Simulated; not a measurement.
# Dipole repulsion and the weakening of the Ca bond on Pt(100) between 1/9 and 1/4 monolayer

Calcium on platinum gives up part of its valence charge to the metal and lowers the work function, which is useful for an electron emitter. The same charge transfer makes the adatoms repel one another, so each is bound less firmly as the layer fills. The question is how much of this weakening, between 1/9 and 1/4 monolayer (ML), can be read from the work function alone. The first attempt below contains an error in the electrostatics, which is found and corrected further on.

| quantity | symbol | value | unit | origin |
| --- | --- | --- | --- | --- |
| area of the 1×1 cell | $A_1$ | 7.683 | Å² | from the measured lattice constant |
| work function of the clean face | $\phi_0$ | 5.655 | eV | computed [1] |
| work function at 1/9 ML | $\phi_1$ | 3.215 | eV | computed [1] |
| work function at 1/4 ML | $\phi_2$ | 1.847 | eV | computed [1] |
| lattice sum Σ 1/r³ over a square net, in units of n^(3/2) | $S$ | 9.034 | – | pure number |
| total energy of the clean slab, 1×1 cell | $E_{clean}$ | −50090.3311 | eV | computed [1] |
| total energy of the cell of 9 surface atoms with one Ca | $E_1$ | −4.52632805×10⁵ | eV | computed [1] |
| total energy of the cell of 4 surface atoms with one Ca | $E_2$ | −2.02180829×10⁵ | eV | computed [1] |

[1] Computed: unnamed code, plane-wave DFT, PBE, built-in PAW.

Constants: $e^2/4\pi\varepsilon_0$ = 14.4 eV Å.

The work functions and total energies are computed with density-functional theory (PBE) for the unreconstructed square face. Real clean Pt(100) reconstructs, and that is left out here.

## Dipoles from the work function

Let each adatom carry a charge $q$ at height $z$ above the image plane of the metal, and define $\mu=qz$. A sheet of $n$ such dipoles per area shifts the work function by the Helmholtz law,

$$\Delta\phi=-\frac{e\,n\mu}{\varepsilon_0},\qquad \mu=-\frac{\varepsilon_0\,\Delta\phi}{e\,n}.$$

With one adatom on nine or on four surface cells, the densities are

$$n_1=\frac{1}{9\times7.683}=0.01446\ \text{Å}^{-2},\qquad n_2=\frac{1}{4\times7.683}=0.03254\ \text{Å}^{-2}.$$

With $e^2/4\pi\varepsilon_0=14.4$ eV Å, the dipoles come out in e Å:

$$\mu_1=-\frac{3.215-5.655}{4\pi\times14.4\times0.01446}=0.933\ e\,\text{Å},$$

$$\mu_2=-\frac{1.847-5.655}{4\pi\times14.4\times0.03254}=0.647\ e\,\text{Å}.$$

The positive end points outwards. The dipole shrinks with coverage. In the picture used here, this is because each adatom is depolarised by the field of the others.

## Repulsion, first attempt

Two parallel dipoles side by side repel with energy $\mu^2/(4\pi\varepsilon_0r^3)$. Over a square net, the sum of $1/r^3$ is $S\,n^{3/2}$. The number $S$ is the sum of $(i^2+j^2)^{-3/2}$ over all integer pairs except (0,0); it can be summed out to a large radius $R$ and completed with the tail $2\pi/R$. Each pair is shared between two adatoms, which brings a factor 1/2.

For a dipole of polarisability $\alpha$ and undisturbed value $\mu_0$, the energy per adatom is then

$$\frac{(\mu-\mu_0)^2}{2\alpha}+\frac{\mu^2Sn^{3/2}}{8\pi\varepsilon_0}.$$

Minimising over $\mu$ makes $1/\mu$ linear in $n^{3/2}$ (Topping's law), and the energy at the minimum is $\mu\mu_0Sn^{3/2}/(8\pi\varepsilon_0)$. The straight line through the two coverages, continued to $n=0$, gives the lone dipole:

$$\mu_0=\frac{n_2^{3/2}-n_1^{3/2}}{n_2^{3/2}/\mu_1-n_1^{3/2}/\mu_2}=\frac{0.004131}{0.006291-0.002687}=1.15\ e\,\text{Å}.$$

At 1/9 ML the repulsion is

$$U_1=\tfrac12\times14.4\times9.034\times0.933\times1.15\times0.01446^{3/2}=0.121\ \text{eV}.$$

## A check on the pair energy

Before the formula is used again, its pair energy can be tested on the charges that defined $\mu$. An adatom at distance $r$ feels the neighbour's charge $q$ and also that charge's image, $-q$ at depth $z$ below the image plane. The lateral force from these two integrates to

$$\frac{q^2}{4\pi\varepsilon_0}\left(\frac1r-\frac{1}{\sqrt{r^2+4z^2}}\right)\;\longrightarrow\;\frac{2(qz)^2}{4\pi\varepsilon_0r^3}=\frac{2\mu^2}{4\pi\varepsilon_0r^3}\qquad(r\gg z).$$

This is twice the energy used above, so the value of $U_1$ cannot stand.

The fault was to treat the adatoms as dipoles in free space. The Helmholtz law counts the charge times its height above the image plane, $qz$. A neighbour, however, sees charge and image separated by $2z$, a dipole of $2qz$, which acts on its real charge at height $z$.

## Corrected repulsion

The factor 2 cancels the 1/2 from sharing the pairs, and the energy to be minimised becomes

$$\frac{(\mu-\mu_0)^2}{2\alpha}+\frac{\mu^2Sn^{3/2}}{4\pi\varepsilon_0},\qquad U=\frac{\mu\mu_0Sn^{3/2}}{4\pi\varepsilon_0}.$$

The law for $1/\mu$ remains linear in $n^{3/2}$, only with another slope in terms of $\alpha$, so $\mu_0$ is unchanged. The energies are

$$U_1=14.4\times9.034\times0.933\times1.15\times0.01446^{3/2}=0.243\ \text{eV},$$

$$U_2=14.4\times9.034\times0.647\times1.15\times0.03254^{3/2}=0.568\ \text{eV},$$

$$\Delta U=0.568-0.243=0.325\ \text{eV}.$$

## The change in the total energies

The adsorption energy is the energy of the covered slab less those of the clean slab and a free Ca atom. In the difference between two coverages the free atom drops out:

$$\Delta E_{ad}=(E_2-4E_{clean})-(E_1-9E_{clean})=E_2-E_1+5E_{clean}.$$

All printed digits must be kept, since large numbers nearly cancel:

$$\Delta E_{ad}=-202180.829+452632.805-5\times50090.3311=0.320\ \text{eV}.$$

The positive sign means weaker binding at the higher coverage.

| quantity | model | reference value | unit | model less reference |
| --- | --- | --- | --- | --- |
| change of adsorption energy | 0.325 | 0.320 (a) | eV | +0.0050 |

(a) Full calculation: the total energies in the data.

The two values lie close together, but the small difference between them carries no meaning. The slab is thin, and the clean slab, whose energy enters five times, was computed in a cell that is shorter along the surface normal than that of the covered ones. Every run also carries a warning that the exchange-correlation potential is rough where the electron density is thin. How far all this shifts the reference is not determined here. Both values come from the same set of calculations, so the comparison says nothing about bond strengths in experiment. How well it tests the dipole picture is taken up in the next section.

## How far the dipole picture carries

The two dipoles fix the Topping line exactly and leave nothing to test it. A third coverage does.

Work function against coverage: the other members of the series, which the estimate doesn't use (computed: unnamed code, plane-wave DFT, PBE, built-in PAW):

| coverage (ML) | φ (eV) |
| --- | --- |
| 0.5000 | 2.709 |

On the line, $\mu_0/\mu-1$ grows as $n^{3/2}$. It is about 0.8 at 1/4 ML and so would be about 2.2 at 1/2 ML, where the net is also square. The product $n\mu$ would rise by a factor of about $2\times1.8/3.2\approx1.1$, and the work function would fall a little further. The computed one instead rises by about 0.86 eV. The dipole thus shrinks faster than a fixed polarisability allows. The Ca atoms may by then be close enough to share their electrons, but nothing here tests that.

The energy does not reveal this failure. On the line, the repulsion grows in proportion to the fall of the dipole. The dipole falls from 0.933 to 0.647 e Å between 1/9 and 1/4 ML, and on the line it would fall by nearly the same amount again up to 1/2 ML, to 1.15 / 3.2 = 0.36 e Å. The line therefore predicts about as much further weakening as in the first step. The total energy at 1/2 ML, which is not printed here, does show about that much, although the work function puts the dipole well below the line. A match in energy is therefore weak evidence for the line, and that applies between 1/9 and 1/4 ML as well.

The point-dipole form also wears out as the atoms approach. Expanding the pair energy one order further multiplies it by $1-3z^2/r^2$. For a height of roughly 1 Å, this takes about a tenth off the nearest-neighbour repulsion at 1/4 ML, and less at 1/9 ML.

What limits the accuracy most is how the dipole falls between the two coverages. The energy at the minimum grows with $n^{3/2}$ at the rate $\mu^2S/(4\pi\varepsilon_0)$. This holds even if the polarisability is not fixed, as long as the cost of changing an adatom's dipole does not itself depend on coverage. If $\mu$ kept its value at 1/9 ML until just before 1/4 ML, $\Delta U$ in eV would be 14.4 × 9.034 × 0.933 × 0.933 × 0.004131 = 0.468. If it dropped at once to its value at 1/4 ML, $\Delta U$ would be 14.4 × 9.034 × 0.647 × 0.647 × 0.004131 = 0.225. The straight line picks 0.325 eV from this range, and the two dipoles alone cannot narrow it.

The work function therefore gives a dipole repulsion of the same size as the computed weakening between 1/9 and 1/4 ML. It does not settle what share of the weakening is due to dipoles. The range left open by the path of the dipole allows for other interactions between the adatoms, of either sign, and the close match on the straight line does not rule them out.

Measured cost of this study's runs, whether or not they are used above (PBE, cutoff 420 eV), all on 4 threads of Arm Neoverse V2, shared host:

| run | formula | atoms | k-mesh | wall time |
| --- | --- | --- | --- | --- |
| relaxation of atoms | Pt | 4 | 12×12×1 | 19 s |
| relaxation of atoms | CaPt36 | 37 | 4×4×1 | 14 min |
| relaxation of atoms and DOS | CaPt16 | 17 | 6×6×1 | 3.6 min |
| relaxation of atoms and DOS | CaPt8 | 18 | 6×6×1 | 3.7 min |
